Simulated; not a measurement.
**Is AgBRu3 (Ru3AgB antiperovskite) a stable metal?**

Question: is the lattice of AgBRu3 (Ru3AgB antiperovskite) stable, and if so, what are its coupling constant and resistivity?

Program: an electronic-structure code. Level of theory: DFT PBE, scalar-relativistic, plane waves, PAW. Results are calculated unless marked as measured.

The structure was built from a prototype and need not be the compound's stable phase.

**1. Starting point**

Symmetry: Pm-3m, No. 221, cubic system. The conventional cell has a = 3.949 Å, b = 3.949 Å, c = 3.949 Å, α = 90.00°, β = 90.00°, γ = 90.00°. Nearest to Ag lie 12 Ru at 2.79 Å. Ru has 2 B at 1.97 Å and 8 Ru at 2.79 Å and 4 Ag at 2.79 Å nearest. B has 6 Ru at 1.97 Å nearest. Farther neighbours are not listed.

**2. Rough relaxation**

Large forces or a large pressure at the start call for a first relaxation with loose thresholds.

File input.yaml:

```yaml
crystal:
  lattice:
    - [3.94948, 0.0, 0.0]
    - [0.0, 3.94948, 0.0]
    - [0.0, 0.0, 3.94948]
  atoms:
    - { symbol: Ag, position: [0.0, 0.0, 0.0] }
    - { symbol: Ru, position: [0.5, 0.5, 0.0] }
    - { symbol: Ru, position: [0.5, 0.0, 0.5] }
    - { symbol: Ru, position: [0.0, 0.5, 0.5] }
    - { symbol: B, position: [0.5, 0.5, 0.5] }
kpoints:
  mp_grid: { grid: [6, 6, 6] }
hamiltonian:
  xc: pbe
scf:
  occupations: { method: gaussian, width: 0.1 }
output:
  forces: true
  stress: true
  eigenvalues: true
relax:
  adjacent_minimum: "off"
  f_tol: 0.05
  max_steps: 80
  cell: { stress_tol: 0.5 }
```

Command:

```
$ dft run input.yaml --threads 4 --pin off --max-ram 16384MiB --backend cpu --events-out ev --progress --plain --runs-dir out
```

Numbers of over 12 decimals in the logs are rounded to 6 here.

What it wrote:

```text
The last accepted step is kept in <dir> (removed where the run ends without a failure and the disk answers)
Engine: dft, aarch64-unknown-linux-gnu
Pseudopotentials: kind: paw
Pseudopotential: Ag, paw, valence charge 19, recommended cutoff 420 eV (normal), Ag.paw
Pseudopotential: Ru, paw, valence charge 16, recommended cutoff 420 eV (normal), Ru.paw
Pseudopotential: B, paw, valence charge 3, recommended cutoff 420 eV (normal), B.paw
Functional definition: PBE
  parameter kappa = 0.804
  parameter beta = 0.066725
  exchange = pbe_x(kappa = kappa, mu = beta*pi^2/3)
  correlation = pbe_c(beta = beta)
Crystal: 5 atoms, lattice volume = 61.606 Å³
Basis set: ecut = 420 eV, 1213 PW (Γ), exchange–correlation on 54×54×54 points (8 copies of the dense FFT grid, shifted against one another)
Bands: 42, of which v1, the nominal top of the filled ones, is band 35 counted from 1 (34 counted from 0)
Symmetry: 48 space group operations
Space group: Pm-3m (ITA 221), of the structure as read, at distance tolerance 3.9e-5 Å
k-points: 20 of 216
Non-local potential: Ag, projectors of the file, l = 0: 3, l = 1: 2, l = 2: 2, l = 3: 1
Non-local potential: Ru, projectors of the file, l = 0: 3, l = 1: 2, l = 2: 2, l = 3: 1
Non-local potential: B, projectors of the file, l = 0: 2, l = 1: 2, l = 2: 1
PAW form: soft (Blöchl's): semilocal exchange-correlation on the pseudo side does not see the compensation charge
PAW one-centre angular grid: Ag, 590 points (default); XC on 64 Gauss nodes
PAW one-centre angular grid: Ru, 590 points (default); XC on 64 Gauss nodes
PAW one-centre angular grid: B, 110 points (default); XC on 64 Gauss nodes
Initial density: superposition of atomic densities (neutral atoms: chi_scale 0, normalization atom), corrected by the library's trained network
Initial wavefunctions: pseudopotential atomic-orbital guess
Functional: x = pbe(κ = 0.804, μ = 0.219515), c = pbe(β = 0.066725)
SCF iter   1: F=—  HF=-25379.891109 eV  |F-HF|=—  |Δ(HF+E_count)|=         —  Δρ=5.06e-3  dr2=8.16e-3  ethr=1.77e-3  ⟨swp⟩=5.4  Hψ=2828  notcnv=0
preconditioner: auto → Kerker (q_TF=auto, 2.787 Å⁻¹)  [metal: Δε(μ)=0.019 eV  Ē_g=6.888 eV  σ=0.100 eV  W_gap=0.11  n_scr=26 (ndim 8)  ℏωp=29.2 eV  f_vac=0.000  D(μ)=9.96/eV (n_scr^D=170)]
SCF iter   2: F=—  HF=-25379.891854 eV  |F-HF|=—  |Δ(HF+E_count)|=   7.45e-4  Δρ=2.68e-3  dr2=2.22e-3  ethr=1.17e-5  ⟨swp⟩=2.1  Hψ=1547  notcnv=0
SCF iter   3: F=—  HF=-25379.891567 eV  |F-HF|=—  |Δ(HF+E_count)|=   2.87e-4  Δρ=3.34e-4  dr2=6.95e-5  ethr=3.17e-6  ⟨swp⟩=2.0  Hψ=1127  notcnv=0
SCF iter   4: F=—  HF=-25379.891429 eV  |F-HF|=—  |Δ(HF+E_count)|=   1.38e-4  Δρ=1.09e-4  dr2=5.33e-6  ethr=9.93e-8  ⟨swp⟩=2.1  Hψ=1331  notcnv=0
SCF iter   5: F=—  HF=-25379.891428 eV  |F-HF|=—  |Δ(HF+E_count)|=   8.43e-7  Δρ=2.25e-5  dr2=2.14e-7  ethr=7.62e-9  ⟨swp⟩=2.1  Hψ=1115  notcnv=0
SCF iter   6: F=-25379.891428 eV  HF=-25379.891428 eV  |F-HF|=3.77e-8  |Δ(HF+E_count)|=   8.01e-9  Δρ=7.20e-6  dr2=5.14e-8  ethr=1.43e-10  ⟨swp⟩=7.8  Hψ=3395  notcnv=0
SCF 1 converged in 6 iterations: F = -25379.891428 eV  dr2 = 5.14e-8
  greatest PAW one-centre occupation: 1.001 electrons in one spin orbital (limit 2), on the Ag atom at site 0 (counted from 0), in its partial waves of l = 0
relax step   1: F+E_penalty+E_count = -25379.89142844 eV  Δ(F+E_penalty+E_count) = +0.000e0 eV  max|allowed force component| = 3.387e-29 eV/Å  Δτ_max = 0.0000 Å  P = +30.442 GPa  Ω = 61.606 Å³  (6 SCF iters, dr2 threshold 1.00e-7 eV, accepted)
Crystal: 5 atoms, lattice volume = 69.849 Å³
Basis set: ecut = 420 eV, 1357 PW (Γ), exchange–correlation on 54×54×54 points (8 copies of the dense FFT grid, shifted against one another)
Initial density: handed on by an earlier stage of this run
Initial wavefunctions: those handed on with the density
iter 1 solved again at ethr=1.22e-3 eV; its pass at ethr=3.10e-3 eV (dr2=8.56e-1 eV) is discarded
SCF iter   1: F=—  HF=-25380.697866 eV  |F-HF|=—  |Δ(HF+E_count)|=         —  Δρ=2.66e-2  dr2=8.67e-1  ethr=1.22e-3  ⟨swp⟩=1.0  Hψ=3548  notcnv=0
preconditioner: auto → Kerker (q_TF=auto, 2.729 Å⁻¹)  [metal: Δε(μ)=0.010 eV  Ē_g=6.126 eV  σ=0.100 eV  W_gap=0.06  n_scr=26 (ndim 8)  ℏωp=27.4 eV  f_vac=0.000  D(μ)=10.52/eV (n_scr^D=170)]
SCF iter   2: F=—  HF=-25380.559602 eV  |F-HF|=—  |Δ(HF+E_count)|=   1.38e-1  Δρ=1.39e-2  dr2=2.75e-1  ethr=1.22e-3  ⟨swp⟩=2.0  Hψ=1004  notcnv=0
SCF iter   3: F=—  HF=-25380.492389 eV  |F-HF|=—  |Δ(HF+E_count)|=   6.72e-2  Δρ=2.65e-3  dr2=9.55e-3  ethr=3.93e-4  ⟨swp⟩=2.0  Hψ=1377  notcnv=0  defer=17
SCF iter   4: F=—  HF=-25380.490240 eV  |F-HF|=—  |Δ(HF+E_count)|=   2.15e-3  Δρ=6.66e-4  dr2=2.64e-4  ethr=1.36e-5  ⟨swp⟩=2.0  Hψ=1189  notcnv=0  defer=17
SCF iter   5: F=—  HF=-25380.490140 eV  |F-HF|=—  |Δ(HF+E_count)|=   1.00e-4  Δρ=2.22e-4  dr2=4.29e-5  ethr=3.77e-7  ⟨swp⟩=2.0  Hψ=1453  notcnv=0  defer=17
SCF iter   6: F=—  HF=-25380.490132 eV  |F-HF|=—  |Δ(HF+E_count)|=   7.40e-6  Δρ=5.24e-5  dr2=3.36e-6  ethr=6.13e-8  ⟨swp⟩=1.7  Hψ=913  notcnv=0  defer=17
SCF iter   7: F=-25380.490132 eV  HF=-25380.490132 eV  |F-HF|=1.16e-8  |Δ(HF+E_count)|=   6.11e-7  Δρ=1.08e-5  dr2=6.40e-8  ethr=7.14e-10  ⟨swp⟩=9.0  Hψ=3292  notcnv=0
SCF 2 converged in 7 iterations: F = -25380.490132 eV  dr2 = 6.40e-8
relax step   2: F+E_penalty+E_count = -25380.49013162 eV  Δ(F+E_penalty+E_count) = -5.987e-1 eV  max|allowed force component| = 1.251e-29 eV/Å  Δτ_max = 0.0000 Å  P = -3.127 GPa  Ω = 69.849 Å³  energy of the carried Pulay correction = -5.779e-3 eV  (7 SCF iters, dr2 threshold 5.00e-7 eV, accepted)
Crystal: 5 atoms, lattice volume = 68.989 Å³
iter 1 solved again at ethr=1.11e-5 eV; its pass at ethr=3.10e-3 eV (dr2=7.74e-3 eV) is discarded
SCF iter   1: F=—  HF=-25380.502644 eV  |F-HF|=—  |Δ(HF+E_count)|=         —  Δρ=2.60e-3  dr2=7.68e-3  ethr=1.11e-5  ⟨swp⟩=1.0  Hψ=3416  notcnv=0
preconditioner: auto → Kerker (q_TF=auto, 2.735 Å⁻¹)  [metal: Δε(μ)=0.018 eV  Ē_g=6.096 eV  σ=0.100 eV  W_gap=0.10  n_scr=26 (ndim 8)  ℏωp=27.6 eV  f_vac=0.000  D(μ)=11.93/eV (n_scr^D=202)]
SCF iter   2: F=—  HF=-25380.501405 eV  |F-HF|=—  |Δ(HF+E_count)|=   1.24e-3  Δρ=1.29e-3  dr2=2.23e-3  ethr=1.10e-5  ⟨swp⟩=1.4  Hψ=848  notcnv=0
SCF iter   3: F=—  HF=-25380.500876 eV  |F-HF|=—  |Δ(HF+E_count)|=   5.29e-4  Δρ=2.57e-4  dr2=9.69e-5  ethr=3.18e-6  ⟨swp⟩=2.0  Hψ=1073  notcnv=0
SCF iter   4: F=—  HF=-25380.500776 eV  |F-HF|=—  |Δ(HF+E_count)|=   9.97e-5  Δρ=6.05e-5  dr2=2.63e-6  ethr=1.38e-7  ⟨swp⟩=2.0  Hψ=1182  notcnv=0
iter 5 did not close the SCF: its close was put off for the readings that it lacked (scf_convergence_deferred on its scf_iter line)
SCF iter   5: F=-25380.500776 eV  HF=-25380.500776 eV  |F-HF|=2.37e-7  |Δ(HF+E_count)|=   5.79e-7  Δρ=1.95e-5  dr2=3.21e-7  ethr=3.75e-9  ⟨swp⟩=2.1  Hψ=1527  notcnv=0
SCF iter   6: F=-25380.500776 eV  HF=-25380.500776 eV  |F-HF|=1.23e-8  |Δ(HF+E_count)|=   6.32e-8  Δρ=5.16e-6  dr2=2.20e-8  ethr=4.59e-10  ⟨swp⟩=2.1  Hψ=2799  notcnv=0
SCF 3 converged in 6 iterations: F = -25380.500776 eV  dr2 = 2.20e-8
relax step   3: F+E_penalty+E_count = -25380.50077569 eV  Δ(F+E_penalty+E_count) = -1.064e-2 eV  max|allowed force component| = 9.348e-30 eV/Å  Δτ_max = 0.0000 Å  P = -0.599 GPa  Ω = 68.989 Å³  energy of the carried Pulay correction = -5.210e-3 eV  (6 SCF iters, dr2 threshold 5.00e-7 eV, accepted)
[...]
relax step   4: F+E_penalty+E_count = -25380.50127452 eV  Δ(F+E_penalty+E_count) = -4.988e-4 eV  max|allowed force component| = 1.551e-29 eV/Å  Δτ_max = 0.0000 Å  P = +0.017 GPa  Ω = 68.788 Å³  energy of the carried Pulay correction = -5.076e-3 eV  (6 SCF iters, dr2 threshold 5.00e-7 eV, accepted)
Basis set: ecut = 420 eV, 1357 PW (Γ), exchange–correlation on 60×60×60 points (8 copies of the dense FFT grid, shifted against one another)
Initial wavefunctions: pseudopotential atomic-orbital guess (no wavefunctions were taken with the density)
iter 1 solved again at ethr=1.33e-7 eV; its pass at ethr=3.10e-3 eV (dr2=9.29e-5 eV) is discarded
SCF iter   1: F=—  HF=-25380.506396 eV  |F-HF|=—  |Δ(HF+E_count)|=         —  Δρ=4.86e-4  dr2=1.01e-5  ethr=1.33e-7  ⟨swp⟩=3.0  Hψ=4994  notcnv=0
preconditioner: auto → Kerker (q_TF=auto, 2.736 Å⁻¹)  [metal: Δε(μ)=0.013 eV  Ē_g=6.122 eV  σ=0.100 eV  W_gap=0.07  n_scr=26 (ndim 8)  ℏωp=27.6 eV  f_vac=0.000  D(μ)=11.81/eV (n_scr^D=202)]
SCF iter   2: F=—  HF=-25380.506652 eV  |F-HF|=—  |Δ(HF+E_count)|=   2.56e-4  Δρ=2.50e-4  dr2=2.53e-6  ethr=1.45e-8  ⟨swp⟩=1.1  Hψ=842  notcnv=0
SCF iter   3: F=—  HF=-25380.506735 eV  |F-HF|=—  |Δ(HF+E_count)|=   8.28e-5  Δρ=1.83e-5  dr2=2.56e-8  ethr=3.61e-9  ⟨swp⟩=2.3  Hψ=1251  notcnv=0
iter 4 did not close the SCF: its close was put off for the readings that it lacked (scf_convergence_deferred on its scf_iter line)
SCF iter   4: F=-25380.506735 eV  HF=-25380.506735 eV  |F-HF|=2.15e-9  |Δ(HF+E_count)|=   2.46e-7  Δρ=2.64e-6  dr2=1.70e-9  ethr=3.65e-11  ⟨swp⟩=2.1  Hψ=1434  notcnv=0
iter 5 did not close the SCF: its close was put off for the readings that it lacked (scf_convergence_deferred on its scf_iter line)
SCF iter   5: F=-25380.506735 eV  HF=-25380.506735 eV  |F-HF|=7.64e-11  |Δ(HF+E_count)|=   2.70e-9  Δρ=4.53e-7  dr2=1.16e-10  ethr=2.43e-12  ⟨swp⟩=2.0  Hψ=1128  notcnv=0
SCF iter   6: F=-25380.506735 eV  HF=-25380.506735 eV  |F-HF|=3.64e-12  |Δ(HF+E_count)|=  3.64e-11  Δρ=1.08e-7  dr2=7.06e-12  ethr=1.00e-12  ⟨swp⟩=2.0  Hψ=2402  notcnv=0
SCF 5 converged in 6 iterations: F = -25380.506735 eV  dr2 = 7.06e-12
relax step   5: F+E_penalty+E_count = -25380.50673498 eV  Δ(F+E_penalty+E_count) = -5.460e-3 eV  max|allowed force component| = 1.001e-29 eV/Å  Δτ_max = 0.0000 Å  P = +0.065 GPa  Ω = 68.788 Å³  stress off target by 6.54e-2 GPa  SCF on the basis re-selected at this cell (its energy is not comparable with the rows above)  (6 SCF iters)
basis re-selected at this cell: Δ(F+E_penalty+E_count) = -5.460e-3 eV, ΔP = +0.048 GPa vs the last step (what re-selecting the basis moved, of the pressure what is left beyond the Pulay correction that the steps carried, after the strain that the cell walked since its last selection, with what the two solves' SCF thresholds leave and, on support functions, any second-order correction that the steps lacked; it is no measure of the basis error at this ecutwfc). The dense FFT grid was sized anew with the basis: this SCF ran on 30×30×30 points, the steps before it on 27×27×27, so part of this shift can come from that change (see relax.cell in the input reference). [rest of the remark cut]
SCF converged after 6 iterations
Free energy (F): -25380.506735 eV
Harris-Foulkes:  -25380.506735 eV  (|F-HF|=3.64e-12)
Internal energy: -25380.447710 eV  (E = F + TS)
E sigma→0 (E₀):  -25380.477223 eV
Entropy (-TS):   -0.059025 eV (-11.805 meV/atom)
Fermi energy:    18.616459 eV
--- Per-component energies (eV) ---
  E_band       = -540.060850
  E_kinetic    = 2116.266974
  E_local      = -6585.065583  (includes V_loc(G=0)·N_el)
  E_nonlocal   = 1124.855395
  E_hartree    = 2435.211279
  E_xc         = -786.812033
  E_vxc        = -988.166114  (∫ρ·V_xc dr)
  E_paw        = -14362.760651  (= ΣΔE_a)
  E_vpaw       = -1078.373875  (= ΣTr[D̂ρ^β])
  E_aug_tail   = -0.000229  (compensation charges beyond the density's cutoff)
  E_ewald      = -9322.142863
  E_smearing   = -0.059025  (= −TS)
  E_closure    = 0.000000  (closes the sum)
  Σ components = -25380.506735   (vs F -25380.506735, Δ=0.00e0)
--- Forces (eV/Å), atoms counted from 1 ---
  atom   1  Ag     0.00000000     0.00000000    -0.00000000
  atom   2  Ru    -0.00000000    -0.00000000     0.00000000
  atom   3  Ru    -0.00000000     0.00000000     0.00000000
  atom   4  Ru    -0.00000000    -0.00000000    -0.00000000
  atom   5  B     -0.00000000    -0.00000000    -0.00000000
  max |Σ_I F_I| component: 3.14e-30 eV/Å
--- Stress (GPa, compression-positive) ---
        0.065425       0.000000      -0.000000
        0.000000       0.065425      -0.000000
       -0.000000       0.000000       0.065425
  P = ⅓ Tr σ = 0.0654 GPa (0.654 kbar)
--- Band table (eV; the first three rows and the last of 20) ---
  k-point 0: bands = [... 31 lower, 18.2835, 18.2835, 18.6939, 18.6939, 18.6939, 19.7891, 19.9470, 19.9470, ... 3 higher]
  k-point 1: bands = [... 31 lower, 18.2464, 18.6163, 18.6163, 18.6562, 18.7753, 19.5509, 19.9477, 20.5548, ... 3 higher]
  k-point 2: bands = [... 31 lower, 17.9468, 18.1549, 18.1766, 18.1766, 18.5867, 18.9621, 19.9489, 21.4935, ... 3 higher]
  k-point 19: bands = [... 31 lower, 17.8662, 18.8946, 18.8946, 19.0206, 19.0206, 19.0206, 19.6719, 19.6719, ... 3 higher]
--- Relaxed structure (4 steps of the walk, 4 accepted, 1 SCFs on fresh bases) ---
  F+E_penalty+E_count = -25380.50673498 eV   max|allowed force component| = 1.001e-29 eV/Å   (the final SCF, on the basis selected at the relaxed cell)
  cell:  # Å, volume = 68.7884 Å³
    - [4.097369, 0, 0]
    - [0, 4.097369, 0]
    - [0, 0, 4.097369]
  atoms:
    - { symbol: Ag, position: [0, 0, 0] }
    - { symbol: Ru, position: [0.5, 0.5, 0] }
    - { symbol: Ru, position: [0.5, 0, 0.5] }
    - { symbol: Ru, position: [0, 0.5, 0.5] }
    - { symbol: B, position: [0.5, 0.5, 0.5] }
```

Wall time 5.3 s (4 threads of Arm Neoverse V1, shared host); peak memory 0.41 GiB.

Step by step:

| step | energy less that of the first step (eV) | largest force component (eV/Å) | pressure (GPa) | volume (Å³) |
| --- | --- | --- | --- | --- |
| 1 | 0.0000 | 0.0000 | 30.44 | 61.61 |
| 2 | -0.5987 | 0.0000 | -3.13 | 69.85 |
| 3 | -0.6093 | 0.0000 | -0.60 | 68.99 |
| 4 | -0.6098 | 0.0000 | 0.02 | 68.79 |
| 5* | -0.6153 | 0.0000 | 0.07 | 68.79 |

Relaxation steps marked * repeat the geometry before them on a plane-wave basis chosen anew for their cell, so energy and pressure can jump there.

Forces are held to the 48 operations that the run works with; a distortion that breaks them can't arise in this run.

| conventional cell, symmetrised | before | after | change |
| --- | --- | --- | --- |
| a (Å) | 3.949 | 4.097 | +3.7 % |
| b (Å) | 3.949 | 4.097 | +3.7 % |
| c (Å) | 3.949 | 4.097 | +3.7 % |
| volume (Å³/atom) | 12.32 | 13.76 | +11.7 % |

The relaxed structure:

```xyz
5
Lattice="4.0974 0.0000 0.0000 0.0000 4.0974 0.0000 0.0000 0.0000 4.0974" Properties=species:S:1:pos:R:3 pbc="T T T"
Ag    0.0000    0.0000    0.0000
Ru    2.0487    2.0487    0.0000
Ru    2.0487    0.0000    2.0487
Ru    0.0000    2.0487    2.0487
B     2.0487    2.0487    2.0487
```

This step gave:

| Item | Value |
| --- | --- |
| pressure | 0.06543 GPa |
| volume per atom | 13.76 Å³/atom |
| metallic on mesh | yes |
| gap on the k-mesh | 0 eV |

The largest force is now zero by symmetry and the largest stress component 0.065 GPa.

**3. Relaxing cell and atoms**

Lattice constant and positions set the bands and the force constants, so the cell is relaxed first.

input.yaml, the sections that differ from step 2:

```yaml
crystal:
  lattice:
    - [4.0973685939, 0.0, 0.0]
    - [0.0, 4.0973685939, 0.0]
    - [0.0, 0.0, 4.0973685939]
  atoms:
    - { symbol: Ag, position: [0.0, 0.0, 0.0] }
    - { symbol: Ru, position: [0.5, 0.5, 0.0] }
    - { symbol: Ru, position: [0.5, 0.0, 0.5] }
    - { symbol: Ru, position: [0.0, 0.5, 0.5] }
    - { symbol: B, position: [0.5, 0.5, 0.5] }
relax:
  adjacent_minimum: "off"
  f_tol: 0.005
  max_steps: 80
  cell: { stress_tol: 0.05 }
# kpoints, hamiltonian, scf, output: as in step 2
```

What it wrote:

```text
[the first part of the log is left out]
  E_ewald      = -9320.865582
  E_smearing   = -0.059054  (= −TS)
  E_closure    = 0.000000  (closes the sum)
  Σ components = -25380.506740   (vs F -25380.506740, Δ=0.00e0)
[...]
--- Stress (GPa, compression-positive) ---
       -0.021495       0.000000      -0.000000
        0.000000      -0.021495      -0.000000
       -0.000000      -0.000000      -0.021495
  P = ⅓ Tr σ = -0.0215 GPa (-0.215 kbar)
--- Band table (eV; the first three rows and the last of 20) ---
[...]
--- Relaxed structure (2 steps of the walk, 2 accepted, 1 SCFs on fresh bases) ---
[...]
cell:  # Å, volume = 68.8167 Å³
    - [4.097930, 0, 0]
    - [0, 4.097930, 0.0]
    - [0, 0.0, 4.097930]
  atoms:
    - { symbol: Ag, position: [0, 0, 0] }
    - { symbol: Ru, position: [0.5, 0.5, 0] }
    - { symbol: Ru, position: [0.5, 0, 0.5] }
    - { symbol: Ru, position: [0, 0.5, 0.5] }
    - { symbol: B, position: [0.5, 0.5, 0.5] }
```

It took 3.3 s on 4 threads; peak memory 0.42 GiB.

Little changed from the start: no atom moved by 0.005 Å and no cell edge by 0.1 %.

Numbers from this step:

```
pressure : -0.02150 GPa
```

The largest force is now zero by symmetry and the largest stress component 0.021 GPa, small enough for phonons.

(Part 1 of 2 ends here.)

[Logs are printed without paths, hosts, clocks, repeated set-up lines and the standing remarks that a program may print on its own settings, such as how far it seeks lower states.]

[Hosts, paths, dates, database ids (printed as entryN), source tags and the programs' standing remarks are cut or masked in the printed files.]
